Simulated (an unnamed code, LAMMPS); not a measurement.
# How settings change the result for amorphous carbon (146 atoms), part 3 of 3

Aim: see how far forces, energy and pressure of amorphous carbon (146 atoms) move when the settings change, and what each change costs. A setting counts as converged where the r.m.s. difference of forces stays under 1 % of the r.m.s. force.

unnamed code; Kohn-Sham DFT, PBE, PAW (set soft_2), plane waves.

The cell: 146 C. The quench rate of 100 K/ps far exceeds what a furnace or splat quench reaches. The starting topology of bonds comes from the classical model.

So far. Step 8 (Cutoff 200 eV): Forces differ from the reference by 317 meV/Å r.m.s., 21 % of their size, far over a tolerance of 1 %; the energy by +1645 meV/atom and the pressure by +29 GPa. The setting is coarser than the default on purpose. Step 9 (Γ point alone): Forces differ from the reference by 148 meV/Å r.m.s., 9.8 % of their size, far over a tolerance of 1 %; the energy by +2.5 meV/atom and the pressure by +0.041 GPa. The setting is coarser than the default on purpose.

## Step 11: What the reference run shows (continued)

Electrostatic potential energy in the bc plane at fractional x = 0.089, with atoms of C within 0.2 Å of it. With pseudopotentials it is smooth inside the atoms' cores, unlike the true potential.

Ten even steps from '0' (-53 eV) to '9' (14 eV), each cell a mean:
```
999997325899999840169999999
999998667999999952379999999
999999756899999877899997679
999998524899998525899972038
999987656899887403899973148
999841379998656657899997679
999820179998657899888997668
999863578865788999986785127
999997536731589999851166337
999997103754799999840168888
999987425898999999975689999
999877888999988999987799999
999866899999865699987789999
999988999999720289998778999
899999887898731389996215877
799999841463356899996004744
789999831350048999877557866
447999976773268998525899987
004899999997657998414899985
226999999998303888768998776
789999999998314898999984027
999999999999878999999983017
999999889999999998899997569
999998547999999974589999999
```
Columns run along b (9.7 Å; values clipped at the 3rd and 97th percentile), rows up along c (9.7 Å). Atoms in or near the plane, at fractional coordinates: C at (0.81, 0.36), C at (0.76, 0.61), C at (0.53, 0.41), C at (0.03, 0.21), C at (0.44, 0.30), C at (0.26, 0.59), C at (0.90, 0.11), C at (0.89, 0.83), C at (0.65, 0.96), C at (0.20, 0.73).

Löwdin charges run from -0.09 to +0.09 e, about a mean that is the spilled charge alone. Within 0.4 eV of the Fermi level the largest share is C p (92 % of the projected weight).

## Step 12: Structure statistics

These statistics describe the geometry on which the runs were made.

Density 3.22 g/cm³, 6.196 Å³ an atom.

Pair distribution function in bins of 0.1 Å:

| r (Å) | total |
| --- | --- |
| 1.25 | 0.00 |
| 1.35 | 0.50 |
| 1.45 | 4.30 |
| 1.55 | 2.34 |
| 1.65 | 0.28 |
| 1.75 | 0.02 |
| 1.85 | 0.00 |
| 1.95 | 0.00 |
| 2.05 | 0.05 |
| 2.15 | 0.32 |
| 2.25 | 0.59 |
| 2.35 | 1.46 |
| 2.45 | 2.33 |
| 2.55 | 2.25 |
| 2.65 | 1.37 |
| 2.75 | 1.23 |
| 2.85 | 0.98 |
| 2.95 | 1.00 |
| 3.05 | 0.93 |
| 3.15 | 0.91 |
| 3.25 | 0.81 |
| 3.35 | 0.76 |
| 3.45 | 0.78 |
| 3.55 | 0.87 |
| 3.65 | 1.00 |
| 3.75 | 1.23 |
| 3.85 | 1.04 |
| 3.95 | 0.81 |
| 4.05 | 0.85 |
| 4.15 | 0.89 |
| 4.25 | 0.95 |
| 4.35 | 1.04 |
| 4.45 | 1.02 |
| 4.55 | 1.12 |
| 4.65 | 0.97 |
| 4.75 | 1.06 |

Bonds by pair of elements; cutoffs follow the first minimum of g(r), held within bounds set by covalent radii, and pairs that aren't listed don't count as bonded:

| pair A-B | cutoff (Å) | bonds | mean length (Å) | spread (Å) | shortest (Å) | B about A | A about B |
| --- | --- | --- | --- | --- | --- | --- | --- |
| C-C | 1.88 | 243 | 1.49 | 0.061 | 1.34 | 3.33 | 3.33 |

How many atoms have how many bonded neighbours:

| element | mean | 3 | 4 |
| --- | --- | --- | --- |
| C | 3.33 | 98 | 48 |

Rings of the network by King's shortest-path rule, up to 12 atoms, one path for each pair of neighbours; H, halogens, alkali and alkaline-earth atoms are left out, and the last column divides by all other atoms, bonded or not:

| ring size (atoms) | rings | per network atom |
| --- | --- | --- |
| 5 | 1 | 0.007 |
| 6 | 46 | 0.315 |
| 7 | 26 | 0.178 |
| 8 | 39 | 0.267 |
| 9 | 21 | 0.144 |
| 10 | 14 | 0.096 |
| 11 | 2 | 0.014 |

Counting bonds as in the table, 67 % of C atoms have 3 bonded neighbours. Read as hybridisation, 33 % of the carbon is sp3 and 67 % sp2. Rings of 6 atoms are the most common (31 % of those counted); sizes run from 5 to 11.

Local excerpt of 13 atoms (numbers count through the whole input) about C36, which bears the longest force; x, y, z are measured from there.

| atom | x | y | z | distance (Å) | bonds | Löwdin charge (e) | Fx | Fy | Fz (eV/Å) |
| --- | --- | --- | --- | --- | --- | --- | --- | --- | --- |
| C36 | 0.00 | 0.00 | 0.00 | 0.00 | 3 | -0.09 | 0.21 | -3.72 | -4.49 |
| C12 | -0.87 | 1.11 | -0.17 | 1.42 | 4 | 0.04 | -1.50 | 1.03 | -1.90 |
| C93 | 0.80 | -0.02 | 1.20 | 1.44 | 4 | 0.03 | -0.27 | 0.30 | 1.53 |
| C138 | 0.20 | -0.89 | -1.15 | 1.47 | 3 | 0.05 | -2.19 | 1.14 | 1.48 |
| C142 | 1.37 | 1.32 | 1.21 | 2.26 | 3 | 0.05 | -0.89 | 1.00 | 1.19 |
| C86 | -0.08 | 2.36 | -0.20 | 2.37 | 3 | 0.01 | 1.04 | 0.66 | -0.09 |
| C97 | -0.07 | -0.27 | 2.38 | 2.40 | 3 | 0.03 | 1.12 | -0.73 | 0.12 |
| C3 | -2.15 | 1.00 | 0.63 | 2.45 | 4 | 0.05 | -2.81 | -0.97 | 2.29 |
| C55 | 1.97 | -1.00 | 1.09 | 2.47 | 4 | 0.05 | -1.07 | -0.88 | 1.10 |
| C53 | -0.23 | -0.50 | -2.47 | 2.53 | 3 | 0.03 | -4.17 | 1.60 | 1.38 |
| C20 | 0.00 | -2.35 | -0.95 | 2.53 | 4 | 0.04 | -0.89 | 0.06 | -1.55 |
| C39 | -1.65 | 1.26 | -1.46 | 2.54 | 3 | 0.09 | -0.30 | -1.41 | 0.53 |
| C26 | 2.08 | 1.66 | 0.08 | 2.66 | 3 | 0.05 | 2.91 | -0.59 | -1.16 |

The column of bonds counts only the pairs C-C within 1.88 Å; other neighbours, such as metal atoms beside each other in a compound, aren't counted, and periodic images can show an atom twice.

## Step 13: Results

| Quantity | Value |
| --- | --- |
| free energy per atom | -249.9071 eV/atom |
| pressure | 19.62 GPa |
| r.m.s. force component | 1.511 eV/Å |
| wall time of the 7 DFT runs | 21 min |

What this shows: No finished run tests a higher cutoff or a denser k-mesh on its own, so convergence there is open, and in a cell without a clear gap sampling can be the largest error. Of the numerical variants, cutoff 350 eV (0.93 %) stays within 1 % of the reference; Γ point alone (9.8 %) and cutoff 200 eV (21 %) lie over 1 %. Accuracy low had no effect here: forces stay within 0.002 meV/Å and the energy within 0.002 meV/atom. Among the changes of functional, dispersion, potentials or spin set against this reference, functional r2SCAN (500 eV) moves the forces most, by 114 meV/Å r.m.s. (7.5 %).

37 levels are partly filled, by over 2 % (on the run's k-points): no clear gap opens at this level. Levels of broken or missing bonds inside a gap of the host would look the same. Counting bonds as in the table, 67 % of C atoms have 3 bonded neighbours. Read as hybridisation, 33 % of the carbon is sp3 and 67 % sp2.

**Limits.** The force components of 1.5 eV/Å r.m.s. hold both thermal displacement and the mismatch between the potential that made the cell and DFT. The stress is far from hydrostatic: its diagonal is 26.3, 23.3, 9.3 GPa, compression counted positive. The pressure of 20 GPa is that of one thermal frame, in which the classical model's bond lengths enter as well as the volume, without the kinetic term.

Wall times in the study that this comes from, which may hold more runs than are used here (C, 146 atoms), on shared hosts:

| program | run | level | k-mesh | cutoff | hardware | wall time |
| --- | --- | --- | --- | --- | --- | --- |
| unnamed code | SCF and DOS | PBE | 2×2×2 | 420 eV | 4 threads of Arm Neoverse V2 | 3.6 min |
| unnamed code | SCF and DOS | r2SCAN | 2×2×2 | 500 eV | 4 threads of Arm Neoverse V2 | 6.1 min |
| unnamed code | SCF and DOS | – | 2×2×2 | 420 eV | 4 threads of Arm Neoverse V2 | 3.5 min |
| unnamed code | SCF and DOS (altered settings) | PBE | 2×2×2 | 420 eV | 4 threads of Arm Neoverse V2 | 3.4 min |
| unnamed code | SCF and DOS | PBE | 2×2×2 | 350 eV | 4 threads of Arm Neoverse V2 | 2.7 min |
| unnamed code | SCF and DOS (altered settings) | PBE | 2×2×2 | 200 eV | 4 threads of Arm Neoverse V2 | 82 s |
| unnamed code | SCF and DOS (altered settings) | PBE | 1×1×1 | 420 eV | 4 threads of Arm Neoverse V2 | 18 s |

[Logs are printed without paths, hosts, clocks, repeated set-up lines and the standing remarks that a program may print on its own settings, such as how far it seeks lower states.]

[Hosts, paths, dates, database ids (printed as entryN), source tags and the programs' standing remarks are cut or masked in the printed files.]
